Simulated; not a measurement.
# What other settings do to the phonons of H2Pb (model cell, started as rutile), part 2 of 2

Which inputs matter for the phonons of H2Pb (model cell, started as rutile), and which break the run?

DFT PBEsol, scalar-relativistic, plane waves, PAW.

So far, highest frequency on the path or at a solved wavevector (cm⁻¹): step 2 (phonons on a q mesh) 1069; step 3 (smearing width 0.05 eV) 1069.

The structure was built from a prototype and need not be the compound's stable phase.

## Step 4: Test: SCF threshold 0.001 eV

The change under test: SCF threshold 0.001 eV. Left out, the threshold of a response run is 1e-10 eV or tighter, since second derivatives need a tighter ground state than energies do; the typed value is looser. Against the base run the input also has a cap on SCF iterations.

input.yaml

```yaml
crystal:
  lattice:
    - [4.9543492694, 0.0, 0.0]
    - [0.0, 4.9543492694, 0.0]
    - [0.0, 0.0, 3.7593839155]
  atoms:
    - { symbol: Pb, position: [0.0, 0.0, 0.0] }
    - { symbol: Pb, position: [0.5, 0.5, 0.5] }
    - { symbol: H, position: [0.3153257571, 0.3153257571, 0.0] }
    - { symbol: H, position: [0.6846742429, 0.6846742429, 0.0] }
    - { symbol: H, position: [0.8153257571, 0.1846742429, 0.5] }
    - { symbol: H, position: [0.1846742429, 0.8153257571, 0.5] }
kpoints:
  mp_grid: { grid: [6, 6, 8] }
hamiltonian:
  xc: pbesol
scf:
  occupations: { method: methfessel_paxton, width: 0.15 }
  max_iter: 90
  convergence: { dr2_threshold: 0.001 }
output:
  eigenvalues: true
phonons:
  method: dfpt
  qmesh: [2, 2, 2]
  temperatures: { t_max: 1000, t_step: 50 }
  qpath:
    path:
      - [[0.0, 0.0, 0.0], [0.0, 0.5, 0.0], [0.5, 0.5, 0.0], [0.0, 0.0, 0.0], [0.0, 0.0, 0.5], [0.0, 0.5, 0.5], [0.5, 0.5, 0.5], [0.0, 0.0, 0.5]]
      - [[0.0, 0.5, 0.0], [0.0, 0.5, 0.5]]
      - [[0.5, 0.5, 0.0], [0.5, 0.5, 0.5]]
    npoints: 10
```

Run with:

```console
dft run input.yaml --threads 8 --pin off --max-ram 14336MiB --backend cpu --events-out ev --progress --plain --runs-dir out
```

Numbers of over 12 decimals in the logs are rounded to 6 here.

Log:

```text
[...]
Crystal: 6 atoms, lattice volume = 92.276 Å³
Basis set: ecut = 420 eV, 1833 PW (Γ), exchange–correlation on 72×72×60 points (8 copies of the dense FFT grid, shifted against one another)
Bands: 22, of which v1, the nominal top of the filled ones, is band 16 counted from 1 (15 counted from 0)
Symmetry: 16 space group operations
k-points: 50 of 288
[...]
SCF iter   1: F=—  HF=-23569.821356 eV  |F-HF|=—  |Δ(HF+E_count)|=         —  Δρ=9.73e-3  dr2=7.98e-2  ethr=1.77e-3  ⟨swp⟩=6.2  Hψ=5324  notcnv=0
[...]
SCF iter   5: F=-23569.792653 eV  HF=-23569.792653 eV  |F-HF|=2.11e-7  |Δ(HF+E_count)|=   1.27e-5  S|Δr|=    0.00e0  Δρ=3.30e-5  dr2=8.73e-7  ethr=6.43e-8  ⟨swp⟩=12.2  Hψ=9688  notcnv=0
SCF 1 converged in 5 iterations: F = -23569.792653 eV  dr2 = 8.73e-7
[...]
SCF iter   2: F=-23569.792653 eV  HF=-23569.792653 eV  |F-HF|=7.17e-8  |Δ(HF+E_count)|=   1.48e-7  S|Δr|=    0.00e0  Δρ=1.56e-5  dr2=2.66e-7  ethr=2.88e-9  ⟨swp⟩=5.1  Hψ=3829  notcnv=0
SCF 2 converged in 2 iterations: F = -23569.792653 eV  dr2 = 2.66e-7
[...]
SCF converged after 5 iterations
[...]
Free energy (F): -23569.792653 eV
[...]
Internal energy: -23569.790623 eV  (E = F + TS)
E sigma→0 (E₀):  -23569.792146 eV
Entropy (-TS):   -0.002030 eV (-0.338 meV/atom)
Fermi energy:    6.982718 eV
[...]
--- Band table (eV; the first three rows and the last of 50) ---
  k-point 0: bands = [... 12 lower, 1.9760, 1.9760, 5.3966, 8.3557, 9.3094, 9.5232, 9.5232, 9.8674, ... 2 higher]
  k-point 1: bands = [... 12 lower, 2.1436, 2.1436, 4.3052, 8.3354, 9.1447, 9.4551, 9.6364, 9.6364, ... 2 higher]
  k-point 2: bands = [... 12 lower, 2.6049, 2.6049, 2.6771, 6.1410, 9.3432, 9.3432, 9.8939, 10.1242, ... 2 higher]
  k-point 49: bands = [... 12 lower, 1.8333, 1.8333, 2.7902, 2.7902, 6.1068, 6.1068, 12.3772, 12.3772, ... 2 higher]
[...]
ASR residual: 1.495e-2 → 0.000e0 eV/Å²; symmetrization residual: 1.997e-7 eV/Å²
  ASR residual per site (eV/Å²): 1.50e-2 1.50e-2 4.83e-3 4.83e-3 4.83e-3 4.83e-3
[...]
--- Phonons (arbitrary-q DFPT): 6 irreducible q on the 2×2×2 mesh ---
[...]
interpolated dispersion: 93 rows × 18 modes
[...]
```

The job ended after 79 s (8 threads of Arm Neoverse V1, shared host; peak memory 0.93 GiB).

Numbers from this step:

```yaml
sum_rule_residual_before_enforcement: 0.01495 eV/Å²
lowest_frequency_on_the_path: -773.4 cm⁻¹
lowest_optical_zone_centre_mode: -431.2 cm⁻¹
lowest_mode_on_the_q_mesh_acoustic_modes_at_gamma_apart: -773.4 cm⁻¹
```

Frequencies (cm⁻¹) solved at each irreducible wavevector; negative means imaginary. Frequencies by wavevector, by row:

```tsv
q in reciprocal lattice units	star	mode 1	mode 2	mode 3	mode 4	mode 16	mode 17	mode 18
0 0 0	1	-431.2	-215.4	0	0	718.4	959.1	1069
0 0 -0.5	1	-773.4	-773.4	-193.8	-193.8	677.8	929.7	929.7
0 -0.5 0	2	-209.9	-209.9	37.6	37.6	752.7	899.7	899.7
0 -0.5 -0.5	2	-611.3	-611.3	42.6	42.6	679.7	973.7	973.7
-0.5 -0.5 0	1	-309.1	-309.1	11.2	11.2	730.5	998.4	998.4
-0.5 -0.5 -0.5	1	-675.1	-675.1	43	43	664.8	938.7	938.7
```

Patterns of degenerate modes are one choice out of their space. The modes at Γ (shares of kinetic energy by element, %) (negative means imaginary):

```tsv
mode	frequency (cm⁻¹)	symmetry	Pb %	H %
1	-431.2	B1u	1	99
2	-215.4	A2u	1	99
3	0.0	acoustic	99	1
4	0.0	acoustic	99	1
5	0.0	acoustic	99	1
6	53.0	B1u	99	1
7	78.8	Eu	99	1
8	78.8	Eu	99	1
9	156.3	B1g	0	100
10	346.6	Eu	2	98
11	346.6	Eu	2	98
12	431.4	Eu	1	99
13	431.4	Eu	1	99
14	526.3	A2g	0	100
15	718.4	Eg	0	100
16	718.4	Eg	0	100
17	959.1	B2g	0	100
18	1068.8	A1g	0	100
```

With SCF threshold 0.001 eV the modes on the same q mesh, paired by rank, move by up to 0.1 cm⁻¹. The program converged the ground state far past the typed threshold, as a response run does, so the frequencies hardly move; the sum-rule residuals can still show it.

## Step 5: What came out

* highest optical mode at the zone centre (no LO-TO term), base: 1069 cm⁻¹
* lowest optical zone-centre mode, base: -431 cm⁻¹
* highest optical mode at the zone centre (no LO-TO term), Methfessel-Paxton smearing 0.05 eV: 1069 cm⁻¹
* lowest optical zone-centre mode, Methfessel-Paxton smearing 0.05 eV: -437 cm⁻¹
* highest optical mode at the zone centre (no LO-TO term), SCF threshold 0.001 eV: 1069 cm⁻¹
* lowest optical zone-centre mode, SCF threshold 0.001 eV: -431 cm⁻¹

Of the tests that ran, the largest move (152.7 cm⁻¹) comes with Methfessel-Paxton smearing 0.05 eV. With Methfessel-Paxton smearing 0.05 eV the modes on the same q mesh, paired by rank, move by up to 152.7 cm⁻¹. With SCF threshold 0.001 eV the modes on the same q mesh, paired by rank, move by up to 0.1 cm⁻¹. The program converged the ground state far past the typed threshold, as a response run does, so the frequencies hardly move; the sum-rule residuals can still show it. The base run itself has imaginary modes: it ran to its end, but the structure is not a minimum. The q mesh stands for a supercell only 7.5 Å across, so branches between the solved wavevectors are rough. With no gap, or one that is small against the smearing, the frequencies hang on the k mesh and the smearing, most of all near Kohn anomalies. Spin-orbit coupling is left out, which can matter for the heavy elements here. The starting cell was built on a prototype and not taken from a measurement, so the phase need not exist. These are harmonic frequencies at zero temperature: anharmonic shifts, linewidths and thermal expansion are left out.

[Logs are printed without paths, hosts, clocks, repeated set-up lines and the standing remarks that a program may print on its own settings, such as how far it seeks lower states.]

[Hosts, paths, dates, database ids (printed as entryN), source tags and the programs' standing remarks are cut or masked in the printed files.]
